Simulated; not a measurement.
## Simulated STM of C5H5N on 2H-MoS2, top site

Aim: Tersoff-Hamann images and vacuum spectra of C5H5N on 2H-MoS2, top site.

Calculated with an electronic-structure code; plane-wave DFT, PBE-D3(BJ), built-in PAW, in the first sound run; inputs show where later runs differ.

**1. Starting point**

The cell holds 38 atoms: 18 S, 9 Mo, 1 N, 5 C and 5 H. Its edges and angles: a = 9.540 Å, b = 9.540 Å, c = 23.363 Å, α = 90.0°, β = 90.0°, γ = 120.0°. Vacuum lies along c.

**2. Relaxing the slab**

The structure is relaxed first, because levels and dipoles at a surface follow the positions of the outer atoms.

input.yaml

```yaml
crystal:
  lattice:
    - [9.54, 0.0, 0.0]
    - [-4.77, 8.2618823521, 0.0]
    - [0.0, 0.0, 23.3625977373]
  atoms:
    - { symbol: S, position: [0.11111111, 0.22222222, 0.3638294035] }
    - { symbol: S, position: [0.11111111, 0.55555556, 0.3638294035] }
    - { symbol: S, position: [0.11111111, 0.88888889, 0.3638294035] }
    - { symbol: S, position: [0.44444444, 0.22222222, 0.3638294035] }
    - { symbol: S, position: [0.44444444, 0.55555556, 0.3638294035] }
    - { symbol: S, position: [0.44444444, 0.88888889, 0.3638294035] }
    - { symbol: S, position: [0.77777778, 0.22222222, 0.3638294035] }
    - { symbol: S, position: [0.77777778, 0.55555556, 0.3638294035] }
    - { symbol: S, position: [0.77777778, 0.88888889, 0.3638294035] }
    - { symbol: Mo, position: [0.0, 0.0, 0.4336546382] }
    - { symbol: Mo, position: [0.0, 0.33333333, 0.4336546382] }
    - { symbol: Mo, position: [0.0, 0.66666667, 0.4336546382] }
    - { symbol: Mo, position: [0.33333333, 0.0, 0.4336546382] }
    - { symbol: Mo, position: [0.33333333, 0.33333333, 0.4336546382] }
    - { symbol: Mo, position: [0.33333333, 0.66666667, 0.4336546382] }
    - { symbol: Mo, position: [0.66666667, 0.0, 0.4336546382] }
    - { symbol: Mo, position: [0.66666667, 0.33333333, 0.4336546382] }
    - { symbol: Mo, position: [0.66666667, 0.66666667, 0.4336546382] }
    - { symbol: S, position: [0.11111111, 0.22222222, 0.5034798728] }
    - { symbol: S, position: [0.11111111, 0.55555556, 0.5034798728] }
    - { symbol: S, position: [0.11111111, 0.88888889, 0.5034798728] }
    - { symbol: S, position: [0.44444444, 0.22222222, 0.5034798728] }
    - { symbol: S, position: [0.44444444, 0.55555556, 0.5034798728] }
    - { symbol: S, position: [0.44444444, 0.88888889, 0.5034798728] }
    - { symbol: S, position: [0.77777778, 0.22222222, 0.5034798728] }
    - { symbol: S, position: [0.77777778, 0.55555556, 0.5034798728] }
    - { symbol: S, position: [0.77777778, 0.88888889, 0.5034798728] }
    - { symbol: "N", position: [0.208834956, 0.4176699119, 0.6361705965] }
    - { symbol: C, position: [0.0387254167, 0.0774508335, 0.6361705965] }
    - { symbol: C, position: [0.2861526814, 0.3324150063, 0.6361705965] }
    - { symbol: C, position: [0.046262325, 0.3324150063, 0.6361705965] }
    - { symbol: C, position: [0.9564819608, 0.1637823702, 0.6361705965] }
    - { symbol: C, position: [0.2073004094, 0.1637823702, 0.6361705965] }
    - { symbol: H, position: [0.972949002, 0.945898004, 0.6361705965] }
    - { symbol: H, position: [0.4177511441, 0.4034848878, 0.6361705965] }
    - { symbol: H, position: [0.9857337437, 0.4034848878, 0.6361705965] }
    - { symbol: H, position: [0.8250935935, 0.1020305831, 0.6361705965] }
    - { symbol: H, position: [0.2769369897, 0.1020305831, 0.6361705965] }
kpoints:
  mp_grid: { grid: [4, 4, 1] }
hamiltonian:
  xc: pbe
  dispersion: d3bj
scf:
  occupations: { method: fermi_dirac, width: 0.05 }
  convergence: { dr2_threshold: 1.0e-08 }
efield:
  axis: 3
  dipole_correction: true
  ramp_position: 0.97
  ramp_width: 0.06
relax:
  f_tol: 0.015
  max_steps: 90
  constraints: [{ sites: [0] }]
output:
  write_potential: true
  write_density: true
  volumetric_format: npy
```

The run is started by

```
dft run input.yaml --threads 4 --pin off --max-ram 12288MiB --backend cpu --events-out ev --progress --plain --runs-dir out
```

Numbers of over 12 decimals in the logs are rounded to 6 here.

Output:

```text
Engine: dft, aarch64-unknown-linux-gnu
Pseudopotentials: kind: paw
Pseudopotential: S, paw, valence charge 6, recommended cutoff 420 eV (normal), S.paw
Pseudopotential: Mo, paw, valence charge 14, recommended cutoff 420 eV (normal), Mo.paw
Pseudopotential: N, paw, valence charge 5, recommended cutoff 420 eV (normal), N.paw
Pseudopotential: C, paw, valence charge 4, recommended cutoff 420 eV (normal), C.paw
Pseudopotential: H, paw, valence charge 1, recommended cutoff 420 eV (normal), H.paw
Functional definition: PBE
  parameter kappa = 0.804
  parameter beta = 0.066725
  exchange = pbe_x(kappa = kappa, mu = beta*pi^2/3)
  correlation = pbe_c(beta = beta)
Crystal: 38 atoms, lattice volume = 1841.402 Å³
Basis set: ecut = 420 eV, 35983 PW (Γ), exchange–correlation on 128×128×320 points (8 copies of the dense FFT grid, shifted against one another)
Bands: 170, of which v1, the nominal top of the filled ones, is band 132 counted from 1 (131 counted from 0)
Symmetry: 2 space group operations
Space group: Cm (ITA 8), of the structure as read, at distance tolerance 1.2e-4 Å
k-points: 7 of 16 (time reversal used)
Non-local potential: S, projectors of the file, l = 0: 2, l = 1: 2, l = 2: 2
Non-local potential: Mo, projectors of the file, l = 0: 3, l = 1: 2, l = 2: 2, l = 3: 1
Non-local potential: N, projectors of the file, l = 0: 2, l = 1: 2, l = 2: 1
Non-local potential: C, projectors of the file, l = 0: 2, l = 1: 2, l = 2: 1
Non-local potential: H, projectors of the file, l = 0: 2, l = 1: 1
PAW form: soft (Blöchl's): semilocal exchange-correlation on the pseudo side does not see the compensation charge
PAW one-centre angular grid: S, 110 points (default); XC on 64 Gauss nodes
PAW one-centre angular grid: Mo, 590 points (default); XC on 64 Gauss nodes
PAW one-centre angular grid: N, 110 points (default); XC on 64 Gauss nodes
PAW one-centre angular grid: C, 110 points (default); XC on 64 Gauss nodes
PAW one-centre angular grid: H, 110 points (default); XC on 64 Gauss nodes
Initial density: superposition of atomic densities (neutral atoms: chi_scale 0, normalization atom), corrected by the library's trained network
Initial wavefunctions: pseudopotential atomic-orbital guess
Functional: x = pbe(κ = 0.804, μ = 0.219515), c = pbe(β = 0.066725)
SCF iter   1: F=—  HF=-62591.657669 eV  |F-HF|=—  |Δ(HF+E_count)|=         —  Δρ=3.30e-3  dr2=2.35e-1  ethr=1.77e-3  p=0.166 e·Å  D=1.63e-2 V/Å  ΔV_dip=-0.38 eV  dr2_dipole=7.51e-3  V_vac-E_F(+/−)=4.75/5.13 eV  ⟨swp⟩=7.6  Hψ=5364  notcnv=0  defer=3
efield: sawtooth ramp at fractional position 0.9700 (set: `efield.ramp_position`, or a place that a band, a saddle search or an elastic batch's reference lends), width 0.0600; the density the first Hamiltonian is built on has a dipole p = 0.166 e·Å; the dipole correction subtracts the counter field D = 1.63e-2 V/Å, which shifts the + side's vacuum level by -0.38 eV against the − side's; the planar-averaged density in the ramp window peaks in size at 3.0e-5 e/Å³
preconditioner: auto → Resta (q_TF=auto, 1.974 Å⁻¹)  ε∞=3.1  [insulator: Δε(μ)=1.665 eV  Ē_g=8.202 eV  σ=0.050 eV  W_gap=1.00  n_scr=212 (ndim 8)  ℏωp=12.0 eV  f_vac=0.649  D(μ)=0.00/eV (n_scr^D=0)  ε∞_Penn≈3.1  vacuum switching on, ρ_ref=4.9e-3 e/Å³]
SCF iter   2: F=—  HF=-62591.676133 eV  |F-HF|=—  |Δ(HF+E_count)|=   1.85e-2  Δρ=1.97e-3  dr2=7.76e-2  ethr=8.91e-5  p=0.098 e·Å  D=9.62e-3 V/Å  ΔV_dip=-0.22 eV  dr2_dipole=1.57e-3  V_vac-E_F(+/−)=4.87/5.09 eV  ⟨swp⟩=3.0  Hψ=2170  notcnv=0  defer=110
SCF iter   3: F=—  HF=-62591.690499 eV  |F-HF|=—  |Δ(HF+E_count)|=   1.44e-2  Δρ=1.30e-3  dr2=6.07e-2  ethr=2.94e-5  p=0.120 e·Å  D=1.18e-2 V/Å  ΔV_dip=-0.28 eV  dr2_dipole=4.72e-3  V_vac-E_F(+/−)=4.81/5.08 eV  ⟨swp⟩=2.0  Hψ=1819  notcnv=0  defer=110
SCF iter   4: F=—  HF=-62591.693664 eV  |F-HF|=—  |Δ(HF+E_count)|=   3.17e-3  Δρ=6.92e-4  dr2=1.55e-2  ethr=2.30e-5  p=0.087 e·Å  D=8.50e-3 V/Å  ΔV_dip=-0.20 eV  dr2_dipole=5.07e-5  V_vac-E_F(+/−)=4.86/5.05 eV  ⟨swp⟩=2.0  Hψ=1505  notcnv=0  defer=110
SCF iter   5: F=—  HF=-62591.694929 eV  |F-HF|=—  |Δ(HF+E_count)|=   1.27e-3  Δρ=3.15e-4  dr2=4.53e-3  ethr=5.87e-6  p=0.079 e·Å  D=7.73e-3 V/Å  ΔV_dip=-0.18 eV  dr2_dipole=8.80e-5  V_vac-E_F(+/−)=4.87/5.05 eV  ⟨swp⟩=2.0  Hψ=1496  notcnv=0  defer=110
SCF iter   6: F=—  HF=-62591.694714 eV  |F-HF|=—  |Δ(HF+E_count)|=   2.15e-4  Δρ=1.05e-4  dr2=2.07e-4  ethr=1.71e-6  p=0.080 e·Å  D=7.85e-3 V/Å  ΔV_dip=-0.18 eV  dr2_dipole=4.74e-6  V_vac-E_F(+/−)=4.86/5.04 eV  ⟨swp⟩=1.9  Hψ=1428  notcnv=0  defer=128
SCF iter   7: F=—  HF=-62591.694729 eV  |F-HF|=—  |Δ(HF+E_count)|=   1.49e-5  Δρ=5.21e-5  dr2=1.32e-4  ethr=7.84e-8  p=0.077 e·Å  D=7.54e-3 V/Å  ΔV_dip=-0.18 eV  dr2_dipole=9.44e-6  V_vac-E_F(+/−)=4.86/5.04 eV  ⟨swp⟩=2.0  Hψ=1706  notcnv=0  defer=128
SCF iter   8: F=—  HF=-62591.694726 eV  |F-HF|=—  |Δ(HF+E_count)|=   2.99e-6  Δρ=2.57e-5  dr2=1.36e-5  ethr=5.02e-8  p=0.078 e·Å  D=7.62e-3 V/Å  ΔV_dip=-0.18 eV  dr2_dipole=9.25e-7  V_vac-E_F(+/−)=4.86/5.04 eV  ⟨swp⟩=2.0  Hψ=1433  notcnv=0  defer=134
SCF iter   9: F=—  HF=-62591.695234 eV  |F-HF|=—  |Δ(HF+E_count)|=   5.08e-4  Δρ=1.11e-5  dr2=2.27e-6  ethr=5.15e-9  p=0.077 e·Å  D=7.56e-3 V/Å  ΔV_dip=-0.18 eV  dr2_dipole=2.26e-8  V_vac-E_F(+/−)=4.86/5.04 eV  ⟨swp⟩=2.0  Hψ=1724  notcnv=0  defer=134
SCF iter  10: F=—  HF=-62591.695236 eV  |F-HF|=—  |Δ(HF+E_count)|=   1.98e-6  Δρ=9.95e-6  dr2=4.93e-6  ethr=8.60e-10  p=0.077 e·Å  D=7.54e-3 V/Å  ΔV_dip=-0.18 eV  dr2_dipole=3.43e-10  V_vac-E_F(+/−)=4.86/5.04 eV  ⟨swp⟩=2.6  Hψ=1730  notcnv=0  defer=134
SCF iter  11: F=—  HF=-62591.695235 eV  |F-HF|=—  |Δ(HF+E_count)|=   4.59e-7  Δρ=2.63e-6  dr2=1.58e-7  ethr=8.60e-10  p=0.077 e·Å  D=7.54e-3 V/Å  ΔV_dip=-0.18 eV  dr2_dipole=5.19e-10  V_vac-E_F(+/−)=4.86/5.04 eV  ⟨swp⟩=2.0  Hψ=1512  notcnv=0  defer=134
SCF iter  12: F=—  HF=-62591.695235 eV  |F-HF|=—  |Δ(HF+E_count)|=   6.50e-8  Δρ=1.15e-6  dr2=2.17e-8  ethr=5.99e-11  p=0.077 e·Å  D=7.54e-3 V/Å  ΔV_dip=-0.18 eV  dr2_dipole=2.02e-10  V_vac-E_F(+/−)=4.86/5.04 eV  ⟨swp⟩=2.0  Hψ=1562  notcnv=0  defer=134
SCF iter  13: F=—  HF=-62591.695235 eV  |F-HF|=—  |Δ(HF+E_count)|=   1.19e-7  Δρ=8.65e-7  dr2=4.68e-8  ethr=3.79e-12  p=0.077 e·Å  D=7.54e-3 V/Å  ΔV_dip=-0.18 eV  dr2_dipole=2.41e-9  V_vac-E_F(+/−)=4.86/5.04 eV  ⟨swp⟩=9.0  Hψ=7443  notcnv=0
SCF iter  14: F=-62591.695235 eV  HF=-62591.695235 eV  |F-HF|=5.80e-9  |Δ(HF+E_count)|=   1.21e-8  Δρ=2.49e-7  dr2=1.71e-9  ethr=3.79e-12  p=0.077 e·Å  D=7.54e-3 V/Å  ΔV_dip=-0.18 eV  dr2_dipole=6.80e-11  V_vac-E_F(+/−)=4.86/5.04 eV  ⟨swp⟩=7.0  Hψ=7025  notcnv=0
[...]
SCF 10 converged in 11 iterations: F = -62592.555247 eV  dr2 = 2.37e-9
relax step  10: F+E_penalty+E_count = -62592.55524688 eV  Δ(F+E_penalty+E_count) = -8.109e-5 eV  max|allowed force component| = 4.213e-3 eV/Å  Δτ_max = 0.0234 Å  (11 SCF iters, accepted)
NSCF: frozen V_eff on 7 k-points
the band table was solved once a step of the walk had ended and its energy, with any forces and stress, was formed, with the checks that follow a solve (5541 applications of the Hamiltonian). They found nothing against the state; the energy, forces and stress were not computed again (output.eigenvalues in the input reference)
WARN: The output density's exchange-correlation potential varies sharply where the density is thin. Do not read a vacuum level from v_tot or v_xc, or from such a field of the output density. On a cell that repeats whose density bears no net charge and no dipole along the vacuum's axis use v_es (v_loc + v_h of the components); under efield.dipole_correction with no amplitude use v_es + v_field, which holds any externa [...]
SCF converged after 11 iterations
Free energy (F): -62592.555247 eV
Harris-Foulkes:  -62592.555247 eV  (|F-HF|=1.42e-9)
Internal energy: -62592.555247 eV  (E = F + TS)
E sigma→0 (E₀):  -62592.555247 eV
Entropy (-TS):   -0.000000 eV (-0.000 meV/atom)
Fermi energy:    -0.390632 eV
Dipole field:    D = 0.007851 V/Å  (p = 0.079897 e·Å, saw-weighted, corrected)
Work function:   Φ+ = 4.9004 eV   Φ− = 5.0838 eV
Levels:          The Fermi level and band energies are counted from a zero that moves with the ramp; work functions are not
--- Per-component energies (eV) ---
  E_band       = -4336.480713
  E_kinetic    = 6548.888766
  E_local      = -188589.353909  (includes V_loc(G=0)·N_el)
  E_nonlocal   = 1983.987043
  E_hartree    = 90611.730675
  E_xc         = -3746.554822
  E_vxc        = -4069.180602  (∫ρ·V_xc dr)
  E_paw        = -40240.472485  (= ΣΔE_a)
  E_vpaw       = -1436.523167  (= ΣTr[D̂ρ^β])
  E_aug_tail   = -0.006345  (compensation charges beyond the density's cutoff)
  E_efield     = 0.000314  (sawtooth field / dipole correction)
  E_vefield    = 2.254211  (∫n·V_field dr)
  E_ewald      = 70848.615529
  E_disp       = -9.390013  (pairwise vdW)
  E_smearing   = -0.000000  (= −TS)
  E_closure    = -0.000000  (closes the sum)
  Σ components = -62592.555247   (vs F -62592.555247, Δ=0.00e0)
--- Forces (eV/Å), atoms counted from 1 ---
  atom   1  S     -0.00000000    -0.00387147     0.00143287
  atom   2  S     -0.00004609     0.00056140     0.00001113
  atom   3  S     -0.00007333    -0.00035132    -0.00019100
  atom   4  S      0.00043296    -0.00028645    -0.00032535
  atom   5  S      0.00004609     0.00056140     0.00001113
  atom   6  S     -0.00000000    -0.00029617    -0.00004189
  atom   7  S     -0.00043296    -0.00028645    -0.00032535
  atom   8  S     -0.00000000     0.00025720    -0.00011082
  atom   9  S      0.00007333    -0.00035132    -0.00019100
  atom  10  Mo    -0.00000000     0.00069728     0.00106789
  atom  11  Mo     0.00005104    -0.00034221    -0.00184741
  atom  12  Mo    -0.00021984     0.00010686     0.00025046
  atom  13  Mo     0.00054774    -0.00014311     0.00012072
  atom  14  Mo    -0.00005104    -0.00034221    -0.00184741
  atom  15  Mo    -0.00000000     0.00072686     0.00028936
  atom  16  Mo    -0.00054774    -0.00014311     0.00012072
  atom  17  Mo    -0.00000000    -0.00006309    -0.00001713
  atom  18  Mo     0.00021984     0.00010686     0.00025046
  atom  19  S     -0.00000000     0.00274457     0.00200979
  atom  20  S     -0.00032634    -0.00041278     0.00015261
  atom  21  S      0.00008189     0.00007110    -0.00026805
  atom  22  S     -0.00003648     0.00009502    -0.00002341
  atom  23  S      0.00032634    -0.00041278     0.00015261
  atom  24  S     -0.00000000    -0.00007673     0.00053944
  atom  25  S      0.00003648     0.00009502    -0.00002341
  atom  26  S     -0.00000000    -0.00001298     0.00035660
  atom  27  S     -0.00008189     0.00007110    -0.00026805
  atom  28  N     -0.00000000     0.00036843    -0.00037005
  atom  29  C      0.00000000     0.00198699     0.00000894
  atom  30  C     -0.00077307    -0.00341540    -0.00150979
  atom  31  C      0.00077307    -0.00341540    -0.00150979
  atom  32  C      0.00042370    -0.00069725     0.00011376
  atom  33  C     -0.00042370    -0.00069725     0.00011376
  atom  34  H     -0.00000000     0.00421268    -0.00130353
  atom  35  H      0.00156707     0.00108737     0.00205434
  atom  36  H     -0.00156707     0.00108737     0.00205434
  atom  37  H      0.00178470     0.00038103    -0.00046519
  atom  38  H     -0.00178470     0.00038103    -0.00046519
  max |Σ_I F_I| component: 1.79e-5 eV/Å
--- Band table (eV; the first three rows and the last of 7) ---
  k-point 0: bands = [... 128 lower, -1.6139, -1.2707, -1.2695, -1.2250, 0.4103, 0.4107, 0.9640, 0.9656, ... 34 higher]
  k-point 1: bands = [... 128 lower, -1.6171, -1.4639, -1.4609, -1.2790, 0.6556, 0.6568, 0.8074, 0.8110, ... 34 higher]
  k-point 2: bands = [... 128 lower, -1.7496, -1.6249, -1.5175, -1.5171, 0.7044, 0.7095, 0.9543, 0.9670, ... 34 higher]
  k-point 6: bands = [... 128 lower, -1.7505, -1.6127, -1.5676, -1.4258, 0.8400, 0.8424, 0.8755, 0.8818, ... 34 higher]
--- Relaxed structure (10 steps of the walk, 10 accepted, 0 SCFs on fresh bases) ---
  F+E_penalty+E_count = -62592.55524688 eV   max|allowed force component| = 4.213e-3 eV/Å
  atoms:
    - { symbol: S, position: [0.111111, 0.222222, 0.363829] }
    - { symbol: S, position: [0.111406, 0.555751, 0.364063] }
    - { symbol: S, position: [0.111351, 0.888789, 0.364080] }
    - { symbol: S, position: [0.444400, 0.221872, 0.364073] }
    - { symbol: S, position: [0.444345, 0.555751, 0.364063] }
    - { symbol: S, position: [0.444368, 0.888736, 0.364315] }
    - { symbol: S, position: [0.777472, 0.221872, 0.364073] }
    - { symbol: S, position: [0.777711, 0.555422, 0.364093] }
    - { symbol: S, position: [0.777438, 0.888789, 0.364080] }
    - { symbol: Mo, position: [-8.261173395192384e-5, -0.000165223, 0.430640] }
    - { symbol: Mo, position: [-4.83790377648341e-5, 0.333392, 0.430640] }
    - { symbol: Mo, position: [1.035506038971068e-6, 0.666493, 0.430768] }
    - { symbol: Mo, position: [0.333270, -5.9795844906497386e-5, 0.430956] }
    - { symbol: Mo, position: [0.333440, 0.333392, 0.430640] }
    - { symbol: Mo, position: [0.333208, 0.666416, 0.431009] }
    - { symbol: Mo, position: [0.666670, -5.9795844906497386e-5, 0.430956] }
    - { symbol: Mo, position: [0.666610, 0.333219, 0.430776] }
    - { symbol: Mo, position: [0.666492, 0.666493, 0.430768] }
    - { symbol: S, position: [0.111084, 0.222167, 0.496758] }
    - { symbol: S, position: [0.110799, 0.555212, 0.497615] }
    - { symbol: S, position: [0.110732, 0.888647, 0.497533] }
    - { symbol: S, position: [0.444476, 0.222477, 0.497529] }
    - { symbol: S, position: [0.444413, 0.555212, 0.497615] }
    - { symbol: S, position: [0.444387, 0.888774, 0.497737] }
    - { symbol: S, position: [0.778002, 0.222477, 0.497529] }
    - { symbol: S, position: [0.777728, 0.555455, 0.497543] }
    - { symbol: S, position: [0.777915, 0.888647, 0.497533] }
    - { symbol: N, position: [0.195359, 0.390717, 0.628205] }
    - { symbol: C, position: [0.025476, 0.050953, 0.632694] }
    - { symbol: C, position: [0.272873, 0.306001, 0.629247] }
    - { symbol: C, position: [0.033128, 0.306001, 0.629247] }
    - { symbol: C, position: [0.943026, 0.137191, 0.631474] }
    - { symbol: C, position: [0.194165, 0.137191, 0.631474] }
    - { symbol: H, position: [0.959520, 0.919039, 0.633716] }
    - { symbol: H, position: [0.404978, 0.376974, 0.627602] }
    - { symbol: H, position: [0.971996, 0.376974, 0.627602] }
    - { symbol: H, position: [0.811200, 0.075208, 0.631554] }
    - { symbol: H, position: [0.264008, 0.075208, 0.631554] }
```

Elapsed: 17 min, on 4 threads of Arm Neoverse V1, shared host; peak memory 6 GiB; 69 min of CPU time.

Relaxation path:

```csv
step,energy less that of the first step (eV),largest force component (eV/Å)
1,0.0000,1.4543
2,-0.5645,0.8686
3,-0.8522,0.1156
4,-0.8555,0.0804
5,-0.8582,0.1343
6,-0.8591,0.0103
7,-0.8596,0.0204
8,-0.8598,0.0109
9,-0.8599,0.0034
10,-0.8600,0.0042
```

The run keeps the 2 symmetry operations that it works with, so distortions that break them were not tested.

The atoms that moved most (Å):

```csv
atom,dx,dy,dz,length
H35,0.005,-0.219,-0.200,0.297
H36,-0.005,-0.219,-0.200,0.297
N28,0.000,-0.223,-0.186,0.290
C30,-0.001,-0.218,-0.162,0.272
C31,0.001,-0.218,-0.162,0.272
H37,-0.005,-0.222,-0.108,0.247
H38,0.005,-0.222,-0.108,0.247
C32,-0.002,-0.220,-0.110,0.246
```

This step gave:

* dipole along the normal: 0.07990 e·Å
* step between the vacuum levels: -0.1834 eV

The relaxation took 10 steps and lowered the energy by 0.86 eV; the largest force on the free atoms ends at 0.0042 eV/Å.

The gap is 1.64 eV.

[end of part 1 of 4]

[Logs are printed without paths, hosts, clocks, repeated set-up lines and the standing remarks that a program may print on its own settings, such as how far it seeks lower states.]

[Hosts, paths, dates, database ids (printed as entryN), source tags and the programs' standing remarks are cut or masked in the printed files.]
